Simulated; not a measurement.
# Twisted 2H-WTe2 bilayer, 38.21° (42 atoms): cost and accuracy of settings, part 2 of 2

One fixed geometry of twisted 2H-WTe2 bilayer, 38.21° (42 atoms) is solved on a ladder of settings. A setting counts as converged where the r.m.s. difference of forces stays under 1 % of the r.m.s. force.

Kohn-Sham DFT, PBE+D3(BJ), PAW (set soft_2, large core), plane waves.

The cell: 14 W and 28 Te. Beside vacuum, support functions can miss their usual error bounds without a warning. Spin–orbit coupling is left out.

So far. Step 7 (Isolated slab (cell lengthened by the program)): Forces differ from the reference by 0.23 meV/Å r.m.s., 0.11 % of their size; the energy by +1.1 meV/atom. It took 2.2 times the reference's time (shared host, so rough). Step 8 (Dispersion off): Forces differ from the reference by 52 meV/Å r.m.s., 25 % of their size.

### Step 10. The reference in detail

The comparisons rest on this run, so its electronic structure is set out here.

Length of the force by element:

| element | coordination | atoms | mean length of the force (eV/Å) | spread | least | most |
| --- | --- | --- | --- | --- | --- | --- |
| Te | all | 28 | 0.277 | 0.123 | 0.0623 | 0.640 |
| W | all | 14 | 0.418 | 0.143 | 0.138 | 0.625 |

Intrinsic-atomic-orbital charges by element:

| element | coordination | atoms | mean charge (e) | spread | least | most |
| --- | --- | --- | --- | --- | --- | --- |
| Te | all | 28 | -0.0043 | 0.0075 | -0.0184 | 0.0176 |
| W | all | 14 | 0.0085 | 0.005 | -0.0015 | 0.0169 |

By region:

| region | atoms | mean length of the force (eV/Å) | net charge (e) |
| --- | --- | --- | --- |
| layer 1 | 21 | 0.282 | 0 |
| layer 2 | 21 | 0.366 | 0 |

States in the cell by windows of 0.5 eV, zero at the Fermi level; the larger projections on atomic orbitals stand beside the total:

| from (eV) | to (eV) | total | Te p | layer 1 | layer 2 | W d |
| --- | --- | --- | --- | --- | --- | --- |
| -10 | -7 | 0.0 | 0.0 | 0.0 | 0.0 | 0.0 |
| -7 | -6.5 | 2.3 | 1.6 | 1.1 | 1.1 | 0.3 |
| -6.5 | -6 | 3.4 | 2.3 | 1.7 | 1.7 | 0.5 |
| -6 | -5.5 | 12.0 | 7.8 | 6.0 | 5.9 | 2.2 |
| -5.5 | -5 | 19.3 | 12.5 | 9.5 | 9.6 | 4.9 |
| -5 | -4.5 | 11.0 | 7.6 | 5.4 | 5.4 | 2.1 |
| -4.5 | -4 | 20.2 | 12.8 | 10.0 | 10.0 | 5.2 |
| -4 | -3.5 | 13.4 | 8.7 | 6.6 | 6.6 | 3.8 |
| -3.5 | -3 | 18.6 | 10.9 | 9.1 | 9.2 | 6.6 |
| -3 | -2.5 | 17.6 | 9.7 | 8.7 | 8.7 | 7.2 |
| -2.5 | -2 | 24.7 | 13.7 | 12.2 | 12.2 | 9.9 |
| -2 | -1.5 | 18.9 | 10.3 | 9.1 | 9.3 | 7.5 |
| -1.5 | -1 | 20.7 | 8.6 | 10.1 | 10.1 | 11.3 |
| -1 | -0.5 | 13.9 | 5.2 | 6.7 | 6.8 | 7.9 |
| -0.5 | 0.5 | 0.0 | 0.0 | 0.0 | 0.0 | 0.0 |
| 0.5 | 1 | 8.6 | 2.0 | 4.1 | 4.1 | 5.8 |
| 1 | 1.5 | 22.9 | 5.4 | 11.1 | 11.0 | 15.6 |
| 1.5 | 2 | 31.5 | 10.2 | 14.9 | 14.8 | 18.0 |

Between -26 and -10 eV lie 56 more states.

The stored curve holds about 252 of the 364 electrons; the rest, give or take the few that broadening carries across the Fermi level, lie in deeper levels below its range.

The levels nearest the highest filled one (over half full), pooled over k-points and spins:

| level less the highest filled one (eV) | occupation |
| --- | --- |
| -0.0638 | 2 |
| -0.0549 | 2 |
| -0.0519 | 2 |
| -0.0498 | 2 |
| -0.0253 | 2 |
| 0 | 2 |
| 1.42 | 0 |
| 1.43 | 0 |
| 1.45 | 0 |
| 1.46 | 0 |
| 1.48 | 0 |
| 1.48 | 0 |

Planar average of the electrostatic potential energy along the normal, with the Fermi level as zero, after a running mean with a triangular window 4 Å wide at its base:

| height (Å) | potential energy (eV) |
| --- | --- |
| 0.0 | 4.15 |
| 0.7 | 4.15 |
| 1.4 | 4.15 |
| 2.1 | 4.15 |
| 2.8 | 4.15 |
| 3.6 | 4.10 |
| 4.3 | 3.82 |
| 5.0 | 2.59 |
| 5.7 | 0.06 |
| 6.4 | -3.22 |
| 7.1 | -6.26 |
| 7.7 | -8.31 |
| 8.4 | -9.36 |
| 9.1 | -9.40 |
| 10.0 | -8.10 |
| 10.7 | -5.93 |
| 11.3 | -2.97 |
| 12.0 | -0.57 |
| 12.7 | -0.31 |
| 13.4 | -2.38 |
| 14.1 | -5.36 |
| 14.8 | -7.76 |
| 15.6 | -9.25 |
| 16.3 | -9.47 |
| 17.0 | -8.58 |
| 17.7 | -6.78 |
| 18.4 | -3.88 |
| 19.1 | -0.57 |
| 19.8 | 2.18 |
| 20.5 | 3.68 |
| 21.2 | 4.08 |
| 22.0 | 4.14 |
| 22.7 | 4.15 |
| 23.4 | 4.15 |
| 24.1 | 4.15 |
| 24.8 | 4.15 |

Valence density in the ca plane at fractional y = 0.046, with atoms of Te within 0.2 Å of it. It is the smooth field of the valence electrons, not physical close to the nuclei.

Ten steps, logarithmic in the rise over the least value, from '0' (0.0 e/Å³) to '9' (5.1 e/Å³), each cell a mean:
```
33333322100112233223332332211000000000000000
33334332111123444433333444432100000000000000
54444433211244544443334544543100000000000000
76544432111345334443344433454210000000000000
87544332111344333443344433454210000000000000
66433321111345434543344543453210000000000000
44333221111234455544444554443100000000000000
33333332110123444457765444321000000000000000
33334433210012233579986433211000000000000000
33344443210011233589996432210000000000000000
55444433210012334579986433211000000000000000
87544332100123344456764444321000000000000000
99643321100123444444444444332100000000000000
99643221100123444333333444332100000000000000
87544332110122333333333333321000000000000000
54455443211112233333333333211000000000000000
34454444321112233345543332211000000000000000
33443345421112334457764433221000000000000000
33443345421123344457765444321000000000000000
33454445321123444456654444331100000000000000
33444444211123344444444444321100000000000000
33333332110112333333333333321000000000000000
22222221100011222222222222211000000000000000
22222221100011122222222222110000000000000000
```
Columns run along c (16.0 Å, from fractional 0.36 to 1.00 of the cell), rows up along a (9.3 Å). Atoms in or near the plane, at fractional coordinates: Te at (0.43, 0.24), Te at (0.72, 0.81), Te at (0.57, 0.81).

Electrostatic potential energy in the ca plane at fractional y = 0.046, with atoms of Te within 0.2 Å of it. With pseudopotentials it is smooth inside the atoms' cores, unlike the true potential.

Ten even steps from '0' (-27 eV) to '9' (8 eV), each cell a mean:
```
99998889999999889999999988999999999999999999
88887788999997667889998766789999999999999999
56777778999974101588987300268999999999999999
02677788999860130278985012037999999999999999
01578889999850351168984035127999999999999999
13689999999961010278885101038999999999999999
67889999999985223677677421378999999999999999
88988889999998777752136777889999999999999999
99987778999999998610003789999999999999999999
88887678999999998500002789999999999999999999
45777778999999888610004788999999999999999999
01478889999998877752246777899999999999999999
00278999999998767887778776789999999999999999
00278999999998767899998876789999999999999999
01578889999998878899999887899999999999999999
56765457999999888887788888999999999999999999
88620004899999998864457899999999999999999999
98502411799999888740026888999999999999999999
98502411799998777740026777899999999999999999
98620004899998777763357777789999999999999999
98864357899998777887778877889999999999999999
99988889999998888999999888899999999999999999
99999999999999999999999999999999999999999999
99999999999999999999999999999999999999999999
```
Columns run along c (16.0 Å, from fractional 0.36 to 1.00 of the cell; values clipped at the 3rd and 97th percentile), rows up along a (9.3 Å). Atoms in or near the plane, at fractional coordinates: Te at (0.43, 0.24), Te at (0.72, 0.81), Te at (0.57, 0.81).

Mean intrinsic-atomic-orbital charges: Te -0.00, W +0.01 e. Charges this small depend on the projection, at times even in sign. The potential stands 4.86 eV above the highest filled level over the upper face and 4.86 eV under the lower one, a reading of the ionisation potential at this level on the run's k-points.

### Step 11. Structure statistics

These statistics describe the geometry on which the runs were made.

Normalised to the volume that the atoms fill. Pair distribution functions g(r), in bins of 0.1 Å:

| r (Å) | total | Te-Te | Te-W | W-W |
| --- | --- | --- | --- | --- |
| 2.55 | 0.00 | 0.00 | 0.00 | 0.00 |
| 2.65 | 0.73 | 0.00 | 1.65 | 0.00 |
| 2.75 | 9.19 | 0.00 | 20.70 | 0.00 |
| 2.85 | 0.00 | 0.00 | 0.00 | 0.00 |
| 2.95 | 0.00 | 0.00 | 0.00 | 0.00 |
| 3.05 | 0.00 | 0.00 | 0.00 | 0.00 |
| 3.15 | 0.00 | 0.00 | 0.00 | 0.00 |
| 3.25 | 0.00 | 0.00 | 0.00 | 0.00 |
| 3.35 | 0.00 | 0.00 | 0.00 | 0.00 |
| 3.45 | 1.02 | 1.31 | 0.00 | 3.92 |
| 3.55 | 8.03 | 12.40 | 0.00 | 22.80 |
| 3.65 | 0.87 | 1.95 | 0.00 | 0.00 |
| 3.75 | 0.00 | 0.00 | 0.00 | 0.00 |
| 3.85 | 0.23 | 0.53 | 0.00 | 0.00 |
| 3.95 | 0.11 | 0.26 | 0.00 | 0.00 |
| 4.05 | 0.00 | 0.00 | 0.00 | 0.00 |
| 4.15 | 0.00 | 0.00 | 0.00 | 0.00 |
| 4.25 | 0.00 | 0.00 | 0.00 | 0.00 |
| 4.35 | 0.28 | 0.63 | 0.00 | 0.00 |
| 4.45 | 3.72 | 0.00 | 8.38 | 0.00 |
| 4.55 | 0.26 | 0.58 | 0.00 | 0.00 |
| 4.65 | 0.00 | 0.00 | 0.00 | 0.00 |
| 4.75 | 0.00 | 0.00 | 0.00 | 0.00 |
| 4.85 | 0.00 | 0.00 | 0.00 | 0.00 |
| 4.95 | 0.00 | 0.00 | 0.00 | 0.00 |
| 5.05 | 3.23 | 7.27 | 0.00 | 0.00 |
| 5.15 | 0.07 | 0.15 | 0.00 | 0.00 |
| 5.25 | 0.00 | 0.00 | 0.00 | 0.00 |
| 5.35 | 0.00 | 0.00 | 0.00 | 0.00 |
| 5.45 | 0.18 | 0.40 | 0.00 | 0.00 |
| 5.55 | 0.17 | 0.00 | 0.39 | 0.00 |
| 5.65 | 4.47 | 0.00 | 10.10 | 0.00 |
| 5.75 | 0.27 | 0.00 | 0.60 | 0.00 |
| 5.85 | 0.41 | 0.23 | 0.69 | 0.00 |
| 5.95 | 0.05 | 0.11 | 0.00 | 0.00 |
| 6.05 | 2.05 | 3.43 | 0.00 | 4.70 |
| 6.15 | 1.49 | 1.68 | 0.63 | 4.21 |
| 6.25 | 0.13 | 0.00 | 0.30 | 0.00 |
| 6.35 | 0.04 | 0.00 | 0.10 | 0.00 |
| 6.45 | 0.34 | 0.28 | 0.48 | 0.00 |
| 6.55 | 0.00 | 0.00 | 0.00 | 0.00 |
| 6.65 | 0.12 | 0.00 | 0.27 | 0.00 |
| 6.75 | 0.02 | 0.00 | 0.04 | 0.00 |
| 6.85 | 0.43 | 0.50 | 0.47 | 0.00 |

Bonds by pair of elements; cutoffs follow the first minimum of g(r), held within bounds set by covalent radii, and pairs that aren't listed don't count as bonded:

| pair A-B | cutoff (Å) | bonds | mean length (Å) | spread (Å) | shortest (Å) | B about A | A about B |
| --- | --- | --- | --- | --- | --- | --- | --- |
| Te-W | 3.12 | 84 | 2.72 | 0.016 | 2.68 | 3 | 6 |

How many atoms have how many bonded neighbours:

| element | mean | 3 | 6 |
| --- | --- | --- | --- |
| Te | 3 | 28 | 0 |
| W | 6 | 0 | 14 |

Bond angles, per cent of each kind in bins of 5°:

| angle (°) | Te-W-Te | W-Te-W |
| --- | --- | --- |
| 75–80 | 1.9 | 8.3 |
| 80–85 | 58.1 | 91.7 |
| 85–90 | 0.0 | 0.0 |
| 90–95 | 0.0 | 0.0 |
| 95–100 | 0.0 | 0.0 |
| 100–105 | 0.0 | 0.0 |
| 105–110 | 0.0 | 0.0 |
| 110–115 | 0.0 | 0.0 |
| 115–120 | 0.0 | 0.0 |
| 120–125 | 0.0 | 0.0 |
| 125–130 | 0.0 | 0.0 |
| 130–135 | 0.5 | 0.0 |
| 135–140 | 39.5 | 0.0 |

Bond angles (no mean is given where the spread exceeds 20°):

| angle | count | mean (°) | spread (°) |
| --- | --- | --- | --- |
| Te-W-Te | 210 | - | - |
| W-Te-W | 84 | 80.6 | 0.5 |

First main peaks of g(r), for some of the pairs, lie near 3.54 Å (Te-Te), 2.72 Å (Te-W) and 3.52 Å (W-W). Counting bonds as in the table, all Te atoms have 3 and all W atoms have 6 bonded neighbours.

Local excerpt of 11 atoms (numbers count through the whole input) about Te26, which bears the longest force; x, y, z are measured from there.

| atom | x | y | z | distance (Å) | bonds | intrinsic-atomic-orbital charge (e) | Fx | Fy | Fz (eV/Å) |
| --- | --- | --- | --- | --- | --- | --- | --- | --- | --- |
| Te26 | 0.00 | 0.00 | 0.00 | 0.00 | 3 | 0.02 | 0.01 | 0.02 | 0.64 |
| W25 | 0.65 | -1.92 | -1.77 | 2.69 | 6 | 0.01 | 0.22 | -0.06 | -0.58 |
| W31 | -1.97 | 0.36 | -1.79 | 2.69 | 6 | 0.01 | -0.28 | 0.32 | -0.10 |
| W37 | 1.33 | 1.51 | -1.80 | 2.70 | 6 | 0.00 | 0.16 | 0.55 | 0.24 |
| Te23 | 2.67 | -2.29 | 0.03 | 3.52 | 3 | -0.01 | 0.00 | -0.22 | -0.03 |
| Te41 | 3.32 | 1.15 | 0.02 | 3.52 | 3 | 0.00 | 0.00 | 0.03 | 0.19 |
| Te32 | -2.66 | 2.31 | 0.02 | 3.52 | 3 | -0.01 | 0.04 | -0.20 | 0.03 |
| Te35 | -3.32 | -1.17 | 0.02 | 3.52 | 3 | 0.00 | 0.01 | 0.14 | 0.13 |
| Te38 | 0.66 | 3.47 | 0.02 | 3.53 | 3 | -0.01 | 0.16 | -0.28 | 0.07 |
| Te29 | -0.66 | -3.47 | 0.02 | 3.53 | 3 | 0.00 | 0.03 | -0.07 | 0.29 |
| Te27 | 0.03 | 0.02 | -3.60 | 3.60 | 3 | 0.00 | -0.20 | -0.31 | -0.32 |

The column of bonds counts only the pairs Te-W within 3.12 Å; other neighbours, such as metal atoms beside each other in a compound, aren't counted, and periodic images can show an atom twice.

### Step 12. Outcome

| Item | Value |
| --- | --- |
| free energy per atom | -6758.7878 eV/atom |
| r.m.s. force component | 0.2052 eV/Å |
| gap (highest filled to lowest empty level) | 1.418 eV |
| potential in mid-vacuum, over the Fermi level | 4.151 eV |
| wall time of the 7 DFT runs | 11 min |

What this shows: Tightening the reference moves its forces by 0.11 % with cutting off the images along the normal, within the tolerance. No finished run tests a higher cutoff or a denser k-mesh on its own, so convergence there is open. Of the other numerical variants, cutoff 350 eV (0.55 %) stays within 1 % of the reference; support functions low (1.6 %) and Γ point alone (34 %) lie over 1 %. Among the changes of functional, dispersion, potentials or spin set against this reference, dispersion off moves the forces most, by 52 meV/Å r.m.s. (25 %). At 42 atoms the run with support functions low takes roughly 2.0 times the time of plane waves (whose run also made extra analyses, so the like-for-like ratio is larger), in 17 SCF cycles against 15. Differences between support functions and plane waves include what basis error the plane-wave run still has.

The highest filled and lowest empty levels differ by 1.42 eV on the run's k-points; the mesh holds the band edges only if they fold onto it, so the gap at this level can be narrower or closed. The potential stands 4.86 eV above the highest filled level over the upper face and 4.86 eV under the lower one, a reading of the ionisation potential at this level on the run's k-points. Counting bonds as in the table, all Te atoms have 3 and all W atoms have 6 bonded neighbours.

**Limits.** The geometry was built by rule, was displaced at random and isn't relaxed at this level: its force components are 0.21 eV/Å r.m.s.

Measured cost of this study's runs, whether or not they are used above (Te2W, 42 atoms), all on 4 threads of Arm Neoverse V2, shared host:

| run | level | k-mesh | cutoff | runs | wall time |
| --- | --- | --- | --- | --- | --- |
| SCF and DOS | PBE+D3(BJ) | 2×2×1 | 420 eV | 2 | 84 s to 3 min each |
| SCF and DOS (altered settings) | PBE+D3(BJ) | 1×1×1 | 420 eV | 1 | 17 s |
| SCF | PBE+D3(BJ), low-accuracy support functions | 2×2×1 | 420 eV | 1 | 2.7 min |
| SCF and DOS | revPBE+D3(BJ) | 2×2×1 | 420 eV | 1 | 74 s |
| SCF and DOS | PBE+D3(BJ) | 2×2×1 | 350 eV | 1 | 60 s |
| SCF and DOS | PBE | 2×2×1 | 420 eV | 1 | 75 s |

[Logs are printed without paths, hosts, clocks, repeated set-up lines and the standing remarks that a program may print on its own settings, such as how far it seeks lower states.]

[Hosts, paths, dates, database ids (printed as entryN), source tags and the programs' standing remarks are cut or masked in the printed files.]
